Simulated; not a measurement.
# CH3 on Al(100), bridge start, 2x2 cell: work function, bands and core levels, part 4 of 5

Wanted: core-level shifts and unfolded surface bands for CH3 on Al(100), bridge start, 2x2 cell.

DFT, PBE, plane-wave PAW, default files, scalar-relativistic.

So far, work function, upper face (eV): step 2 (the clean face) 4.27; step 3 (relaxing the atoms) 4.26.

### 4. Layer-resolved bands, DOS and potential (continued)

The DOS has structure finer than the step of the table below, so its rows give means over 1 eV, whole bins alone (the curve runs from -14.5 to 3.23 eV). Peaks (eV: height): total -5.5: 13.6, -0.7: 10.4, 1.6: 13.5, 2.9: 11.7; Al 3p -1.6: 7.14, -0.6: 7.37, 1.6: 8.97, 2.9: 7.42; Al 3s -4.0: 2.94, -2.8: 3.04, 0.4: 2.74, 1.8: 3.53; C 2p -5.5: 5.06; H 1s -12.5: 2.50, -5.5: 3.14.

DOS against E, zero at the Fermi level; means over each step; values in states/eV/cell:

| E (eV) | total | Al 3p | Al 3s | C 2p | H 1s | C 2s |
| --- | --- | --- | --- | --- | --- | --- |
| -13 | 1.11 | 0.0620 | 0.0338 | 0.00429 | 0.409 | 0.580 |
| -12 | 0.894 | 0.0504 | 0.0271 | 0.00349 | 0.330 | 0.469 |
| -11 | 0.429 | 0.116 | 0.312 | 3.8e-4 | 6.4e-5 | 3.8e-4 |
| -10 | 1.97 | 0.961 | 0.998 | 0.00243 | 7.3e-4 | 0.00167 |
| -9 | 2.80 | 1.67 | 1.12 | 0.00477 | 0.00171 | 0.00173 |
| -8 | 3.95 | 2.48 | 1.43 | 0.0151 | 0.00485 | 0.00295 |
| -7 | 4.37 | 2.82 | 1.48 | 0.0348 | 0.0130 | 0.00155 |
| -6 | 7.88 | 3.82 | 1.96 | 1.27 | 0.758 | 0.00235 |
| -5 | 7.63 | 3.76 | 2.00 | 1.13 | 0.676 | 5.8e-4 |
| -4 | 7.07 | 4.17 | 2.36 | 0.382 | 0.0735 | 0.00164 |
| -3 | 7.80 | 4.92 | 2.27 | 0.413 | 0.0557 | 0.0111 |
| -2 | 8.18 | 5.64 | 2.12 | 0.234 | 0.0330 | 0.0141 |
| -1 | 8.88 | 6.13 | 2.32 | 0.126 | 0.0280 | 0.0212 |
| 0 | 8.64 | 5.86 | 2.27 | 0.0889 | 0.0215 | 0.0227 |
| 1 | 8.84 | 5.88 | 2.27 | 0.0644 | 0.0217 | 0.0209 |
| 2 | 10.5 | 6.82 | 2.66 | 0.0504 | 0.0336 | 0.0363 |

Sums over each group's atoms; a table of it gives point samples, which can step over narrow peaks. Table of DOS of the group by E, zero at the Fermi level; 7 of 11 lines; values in states/eV:

```
E (eV)  other layers: Al 3p  layer 3: Al 3p  layer 2: Al 3p  other layers: Al 3s  layer 1: Al 3p  layer 1: Al 3s  layer 3: Al 3s
 -13.5                    0               0               0                    0               0               0               0
 -13.0                    0          7.2e-6          1.0e-4                    0         0.00162          9.3e-4          3.0e-6
 -12.5               1.2e-4         0.00103          0.0152               5.5e-5           0.252           0.141          4.1e-4
 -12.0                    0               0          3.2e-6                    0          5.5e-5          3.0e-5               0
 -11.5                    0               0               0                    0               0               0               0
 -11.0              0.00994         0.00275         0.00475               0.0320         0.00593         0.00734          0.0312
 -10.5                0.175           0.104           0.102                0.298          0.0758          0.0655           0.302
 -10.0                0.277           0.256           0.177                0.298          0.0972          0.0778           0.243
  -9.5                0.516           0.524           0.318                0.533           0.197           0.182           0.225
  -9.0                0.693           0.587           0.444                0.506           0.249           0.158           0.267
  -8.5                0.674           0.434           0.450                0.435           0.226           0.174           0.188
  -8.0                 1.24           0.584           0.869                0.718           0.373           0.368           0.349
  -7.5                 1.06           0.486           0.712                0.569           0.359           0.298           0.297
  -7.0                 1.05           0.468           0.666                0.523           0.391           0.280           0.274
  -6.5                 1.36           0.698           0.872                0.741           0.521           0.419           0.356
  -6.0                 1.19           0.813           0.713                0.732           0.549           0.488           0.305
  -5.5                 1.40           0.764           0.865                0.797           0.746           0.432           0.258
  -5.0                 1.46           0.974           0.861                0.817           0.455           0.469           0.383
  -4.5                 1.13           0.665           0.621                0.669           0.438           0.410           0.248
  -4.0                 1.99            1.07            1.06                 1.11           0.866           0.672           0.539
  -3.5                 1.61           0.904           0.821                0.856           0.863           0.485           0.407
  -3.0                 1.89           0.918            1.02                0.968           0.871           0.502           0.283
  -2.5                 2.23            1.24            1.17                 1.02            1.05           0.428           0.411
  -2.0                 1.91           0.840           0.947                0.784           0.882           0.394           0.203
  -1.5                 2.73           0.977            1.20                 1.06            1.52           0.581           0.429
  -1.0                 2.42           0.977           0.873                0.786            1.40           0.406           0.548
  -0.5                 2.69            1.25           0.988                0.837            1.55           0.365           0.536
   0.0                 2.46           0.990           0.849                0.892            1.57           0.510           0.538
   0.5                 2.42            1.05            1.07                 1.06            1.22           0.490           0.435
   1.0                 2.18           0.937           0.762                0.925            1.19           0.325           0.400
   1.5                 3.43            1.18            1.34                 1.10            1.99           0.423           0.586
   2.0                 2.61            1.01            1.05                0.972            1.44           0.417           0.491
   2.5                 2.68            1.05            1.15                0.947            1.48           0.359           0.456
   3.0                 3.07            1.14            1.23                 1.08            1.80           0.398           0.618
```

This run's widths, added to any smearing of the DOS itself: Gaussian 0.2 eV, Lorentzian 0.2 eV. Intensity against binding energy, zero at the Fermi level; values in % of the maximum within 13 eV:

```
binding energy (eV)  21.2 eV  40.8 eV  1486.7 eV  8047.8 eV
               -1.0    0.223    0.377       2.59       2.49
               -0.5    0.398    0.731       5.62       5.39
                0.0     2.35     4.95       44.7       42.9
                0.5     4.85     10.1       86.4       81.7
                1.0     5.79     11.1       88.3       84.4
                1.5     6.44     12.1       94.9       91.2
                2.0     6.67     11.4       77.4       74.3
                2.5     10.6     16.3       88.8       86.0
                3.0     10.7     16.1       90.3       88.7
                3.5     13.5     18.8       85.1       84.0
                4.0     12.5     17.8       99.0       99.1
                4.5     10.5     13.8       70.7       70.7
                5.0     22.3     25.2       80.1       79.7
                5.5     97.7     97.8       74.2       71.3
                6.0     24.0     26.8       73.9       73.1
                6.5     6.51     9.57       68.4       68.2
                7.0     3.37     5.84       54.5       54.4
                7.5     2.64     5.15       56.5       56.6
                8.0     2.37     4.98       60.5       60.9
                8.5     1.60     3.46       44.0       44.5
                9.0     1.45     3.23       44.3       45.3
                9.5     1.40     3.10       45.1       46.9
               10.0    0.982     2.14       32.6       34.3
               10.5    0.825     1.79       28.8       31.0
               11.0    0.296    0.902       8.72       9.08
               11.5        -     1.11       3.41       2.75
               12.0        -     4.56       8.50       4.88
               12.5        -     47.8       80.6       41.1
               13.0        -     5.25       9.24       4.98
               13.5        -     1.06       2.14       1.33
               14.0        -    0.486       1.11      0.771
```

Maxima picked by a test of local sharpness, so broad peaks and shoulders can be missing; peaks within 0.45 eV of a curve's cut are left out. Valence peaks, by row:

| photon energy (eV) | binding energy (eV) | height (% of the maximum within 13 eV) | main shell | its share (%) |
| --- | --- | --- | --- | --- |
| 21.2 | 5.5 | 100 | C 2p | 63.59 |
| 21.2 | 3.5 | 13.62 | C 2p | 73.32 |
| 21.2 | 2.75 | 11.96 | C 2p | 69.42 |
| 40.8 | 12.5 | 49.59 | C 2s | 71.69 |
| 40.8 | 7.2 | 6.213 | Al 3s | 39.93 |
| 40.8 | 5.5 | 100 | C 2p | 75.55 |
| 40.8 | 3.55 | 18.93 | C 2p | 62.08 |
| 40.8 | 2.75 | 17.93 | C 2p | 55.01 |
| 40.8 | 1.6 | 12.48 | C 2p | 34.63 |
| 40.8 | 0.9 | 11.35 | Al 3p | 35.33 |
| 1487 | 12.5 | 83.64 | C 2s | 92.46 |
| 1487 | 9.55 | 46.06 | Al 3s | 91.27 |
| 1487 | 9 | 44.47 | Al 3s | 89.53 |
| 1487 | 8.05 | 61.81 | Al 3s | 88.55 |
| 1487 | 7.25 | 65.37 | Al 3s | 87.71 |
| 1487 | 6.3 | 77.94 | Al 3s | 87.53 |
| 1487 | 5.75 | 76.64 | Al 3s | 85.07 |
| 1487 | 4.85 | 82.8 | Al 3s | 87.75 |
| 1487 | 3.95 | 100 | Al 3s | 88.01 |
| 1487 | 2.8 | 99.78 | Al 3s | 85.74 |
| 1487 | 1.55 | 95.51 | Al 3s | 83.2 |
| 1487 | 0.7 | 93.61 | Al 3s | 81.97 |
| 8048 | 12.5 | 42.66 | C 2s | 87.21 |
| 8048 | 10.5 | 31.26 | Al 3s | 98.78 |
| 8048 | 9.6 | 47.97 | Al 3s | 98.55 |
| 8048 | 9.05 | 45.53 | Al 3s | 98.31 |
| 8048 | 8.1 | 62.34 | Al 3s | 98.16 |
| 8048 | 7.25 | 65.38 | Al 3s | 98.05 |
| 8048 | 6.3 | 77.64 | Al 3s | 98.03 |
| 8048 | 5.8 | 74.71 | Al 3s | 97.75 |
| 8048 | 4.85 | 82.54 | Al 3s | 98.11 |
| 8048 | 3.95 | 100 | Al 3s | 98.14 |
| 8048 | 2.8 | 98.49 | Al 3s | 97.61 |
| 8048 | 1.55 | 91.62 | Al 3s | 97.07 |
| 8048 | 0.7 | 88.83 | Al 3s | 96.8 |

From the Fermi level. The planar mean, electrostatic potential by z:

z (Å), planar mean, electrostatic potential (eV) and a bar from the least value:
```
      0.0       4.28 ##############################
      0.5       4.29 ##############################
      1.0       4.30 ##############################
      1.5       4.31 ##############################
      2.0       4.31 ##############################
      2.5       4.31 ##############################
      3.0       4.31 ##############################
      3.5       4.31 ##############################
      4.0       4.30 ##############################
      4.5       4.28 ##############################
      5.0       4.22 ##############################
      5.5       3.98 #############################
      6.0       3.16 ###########################
      6.5       0.54 ###################
      7.0      -4.67 ####
      7.5      -5.89 #
      8.0      -5.13 ###
      8.5      -2.18 ###########
      9.0      -5.12 ###
      9.5      -6.09 
     10.0      -5.38 ##
     10.5      -2.20 ###########
     11.0      -4.95 ###
     11.5      -6.03 
     12.0      -5.35 ##
     12.5      -2.13 ###########
     13.0      -4.84 ####
     13.5      -6.10 
     14.0      -5.55 ##
     14.5      -2.36 ###########
     15.0      -4.52 #####
     15.5      -5.93 #
     16.0      -5.21 ###
     16.5      -0.37 #################
     17.0       2.56 #########################
     17.5       1.50 ######################
     18.0       0.05 ##################
     18.5       2.90 ##########################
     19.0       4.01 #############################
     19.5       4.21 ##############################
     20.0       4.26 ##############################
     20.5       4.26 ##############################
     21.0       4.27 ##############################
     21.5       4.27 ##############################
     22.0       4.27 ##############################
     22.5       4.27 ##############################
     23.0       4.27 ##############################
     23.5       4.27 ##############################
     24.0       4.27 ##############################
     24.5       4.27 ##############################
```

Shapes are the site's partial DOS without matrix elements, which overweights lines from ligand s bands. Intensity against emission energy less the core level's binding energy, zero at the Fermi level; read off at these points; 7 of 9 lines; values in % of the unpolarised maximum:

```
emission energy less the core level's binding energy (eV)     C K  C K, E along x  C K, E along y  C K, E along z  Al K-beta  Al K-beta, E along x  Al K-beta, E along y
                                                    -14.0  0.0241          0.0244          0.0243          0.0236      0.721                 0.689                 0.689
                                                    -13.5  0.0302          0.0276          0.0274          0.0356      0.928                 0.831                 0.830
                                                    -13.0   0.107          0.0321          0.0313           0.257       1.66                  1.16                  1.16
                                                    -12.5   0.430          0.0401          0.0362            1.21       2.99                  1.72                  1.71
                                                    -12.0   0.102          0.0425          0.0418           0.223       2.13                  1.69                  1.68
                                                    -11.5  0.0493          0.0492          0.0491          0.0497       2.28                  2.18                  2.18
                                                    -11.0  0.0646          0.0591          0.0589          0.0759       4.40                  4.23                  4.23
                                                    -10.5   0.100          0.0739          0.0736           0.153       9.90                  10.1                  10.1
                                                    -10.0   0.154          0.0954          0.0952           0.271       17.4                  17.6                  17.6
                                                     -9.5   0.247           0.133           0.133           0.475       25.6                  25.5                  25.5
                                                     -9.0   0.292           0.188           0.188           0.500       30.8                  32.8                  32.8
                                                     -8.5   0.446           0.275           0.276           0.785       36.6                  38.0                  38.0
                                                     -8.0   0.788           0.469           0.472            1.42       44.8                  44.5                  44.5
                                                     -7.5    1.12           0.851           0.858            1.66       48.4                  50.1                  50.1
                                                     -7.0    1.79            1.69            1.71            1.97       50.4                  53.9                  53.9
                                                     -6.5    4.81            5.34            5.39            3.70       57.2                  59.9                  59.9
                                                     -6.0    32.1            45.1            44.6            6.56       64.1                  64.6                  64.6
                                                     -5.5    98.6             144             143            8.62       66.2                  68.3                  68.3
                                                     -5.0    28.7            37.6            38.2            10.2       66.8                  71.2                  71.1
                                                     -4.5    11.0            7.43            7.60            18.1       65.2                  69.2                  69.2
                                                     -4.0    14.2            3.26            3.28            36.1       75.5                  80.3                  80.2
                                                     -3.5    16.6            2.19            2.19            45.5       79.6                  82.8                  82.8
                                                     -3.0    13.7            1.53            1.52            38.1       86.5                  91.3                  91.2
                                                     -2.5    13.0            1.32            1.32            36.4       93.9                  98.6                  98.6
                                                     -2.0    7.67           0.858           0.847            21.3       93.3                  93.7                  93.7
                                                     -1.5    5.69           0.869           0.869            15.3       98.0                  93.6                  93.6
                                                     -1.0    4.79           0.749           0.750            12.9       98.6                  91.2                  91.2
                                                     -0.5    3.56           0.652           0.633            9.39       92.9                  85.8                  85.8
                                                      0.0    1.51           0.305           0.273            3.78       50.8                  45.8                  45.8
                                                      0.5   0.200          0.0714          0.0691           0.438       14.7                  13.4                  13.4
                                                      1.0  0.0946          0.0491          0.0487           0.184       6.25                  5.85                  5.85
```

Window up to 3.2 eV. Shell moments, by row:

```csv
element,shell,occupied states an atom,centre of occupied part (eV),rms width of occupied part (eV),centre up to the window's top (eV),rms width up to the window's top (eV)
H,1s,0.7981,-7.454,3.494,-6.997,3.981
C,2s,1.118,-11.9,2.484,-10.74,4.526
C,2p,3.664,-4.671,1.505,-4.369,1.984
Al,3s,0.9736,-4.654,2.935,-2.781,3.833
Al,3p,1.969,-3.998,2.754,-2.002,3.554
```

Recipe: projected DOS times atomic cross section and asymmetry factor (linear light, 0° from the polarisation), occupied states only, Fermi edge at 20 K, a Lorentzian width of 0.2 eV growing by 0 eV per eV of binding energy, and a resolution of 0.2 eV. Each atom is damped by exp[−depth/(λ cos θ)], θ = 0° from the normal, λ from the universal curve. Curves are cut 10 eV under the photon energy, above any shell that the free atom's threshold puts out of reach, or at the lower edge of the window: 11.2 eV at 21.2 eV, 14.5 eV at 40.8 eV, 14.5 eV at 1486.7 eV and 14.5 eV at 8047.8 eV. Matrix elements of the solid and inelastic losses aren't modelled, nor non-dipole terms, which matter above 3 keV.

How the area divides among the shells (%):

| shell | 21.2 eV | 40.8 eV | 1486.7 eV | 8047.8 eV |
| --- | --- | --- | --- | --- |
| H 1s | 24.1 | 12.7 | 0.1 | 0.0 |
| C 2s | 0.3 | 11.4 | 5.8 | 2.9 |
| C 2p | 60.0 | 46.9 | 0.3 | 0.0 |
| Al 3s | 12.6 | 15.4 | 81.7 | 95.1 |
| Al 3p | 2.9 | 13.7 | 12.2 | 1.9 |

Cross sections used, in Mb an electron:

```csv
shell,21.2 eV,40.8 eV,1486.7 eV,8047.8 eV
H 1s,1.9,0.29,3.0e-6,9.6e-9
C 2s,0.58,0.56,3.1e-4,2.0e-6
C 2p,2.7,0.84,9.8e-6,1.2e-8
Al 3s,0.15,0.15,3.5e-4,4.3e-6
Al 3p,0.070,0.10,4.0e-5,1.0e-7
```

Regions along c: top from 14.5 to 22.2 Å, middle from 10.4 to 14.5 Å, bottom from 3.5 to 10.4 Å.

States with weight above 0.08 nearest the zero at M of the zone, within the window kept, -8.0 to 3.5 eV (levels that the program groups as degenerate share a row):

| E (eV) | weight, total | weight, top | weight, middle | weight, bottom |
| --- | --- | --- | --- | --- |
| -1.37 | 0.75 | 0.11 | 0.43 | 0.21 |
| -1.24 | 1.00 | 0.06 | 0.69 | 0.26 |
| -1.21 | 0.36 | 0.05 | 0.15 | 0.16 |
| -0.55 | 0.95 | 0.15 | 0.37 | 0.42 |
| -0.37 | 0.99 | 0.27 | 0.37 | 0.35 |
| -0.37 | 0.99 | 0.27 | 0.37 | 0.35 |
| -0.12 | 1.00 | 0.23 | 0.29 | 0.47 |
| 0.53 | 0.09 | 0.06 | 0.02 | 0.01 |
| 0.95 | 0.99 | 0.27 | 0.34 | 0.39 |
| 1.15 | 0.18 | 0.07 | 0.06 | 0.05 |

States with weight above 0.08 nearest the zero at Γ of the zone, within the window kept, -8.0 to 3.5 eV (levels that the program groups as degenerate share a row):

```
E (eV)  weight, total  weight, top  weight, middle  weight, bottom
 -3.95           0.15         0.04            0.04            0.07
 -3.94           0.42         0.11            0.12            0.18
 -2.90           0.31         0.10            0.07            0.14
 -2.13           0.59         0.17            0.17            0.25
 -1.37           0.11         0.04            0.03            0.04
 -1.21           0.20         0.09            0.06            0.06
  0.53           0.20         0.07            0.06            0.08
  1.15           0.68         0.20            0.18            0.30
  3.03           0.63         0.17            0.12            0.31
  3.25           0.44         0.37            0.01            0.04
```

States with weight above 0.08 nearest the zero at X of the zone, within the window kept, -8.0 to 3.5 eV (levels that the program groups as degenerate share a row):

```csv
E (eV),"weight, total","weight, top","weight, middle","weight, bottom"
-2.22,0.50,0.14,0.16,0.21
-2.13,0.20,0.06,0.06,0.08
-1.87,0.92,0.21,0.34,0.37
-1.21,0.22,0.08,0.06,0.08
0.00,0.50,0.15,0.14,0.21
0.53,0.35,0.06,0.10,0.19
0.85,0.98,0.23,0.30,0.45
1.41,0.10,0.03,0.03,0.04
1.72,0.49,0.14,0.15,0.21
2.33,0.20,0.07,0.07,0.07
```

The largest force component on a free atom is 0.067 eV/Å, so the geometry isn't quite at rest for these settings. At the Fermi level the DOS is 8.71 states/eV a cell, and on the broadened curves Al 3p holds 68 % of the total there.

Cost of the run (SCF, states at listed k-points, fields at the nuclei and DOS, PBE, Al20H3C, 24 atoms, k-mesh 8×8×1, cutoff 420 eV): 2.2 min of wall time on 4 threads of Arm Neoverse V1, shared host.

(Part 4 of 5 ends here.)

[Logs are printed without paths, hosts, clocks, repeated set-up lines and the standing remarks that a program may print on its own settings, such as how far it seeks lower states.]

[Hosts, paths, dates, database ids (printed as entryN), source tags and the programs' standing remarks are cut or masked in the printed files.]

[Maps of the electrostatic potential energy from the program leave out the sawtooth potential of an applied field or a dipole correction, so their vacuum need not be flat; work functions include it.]
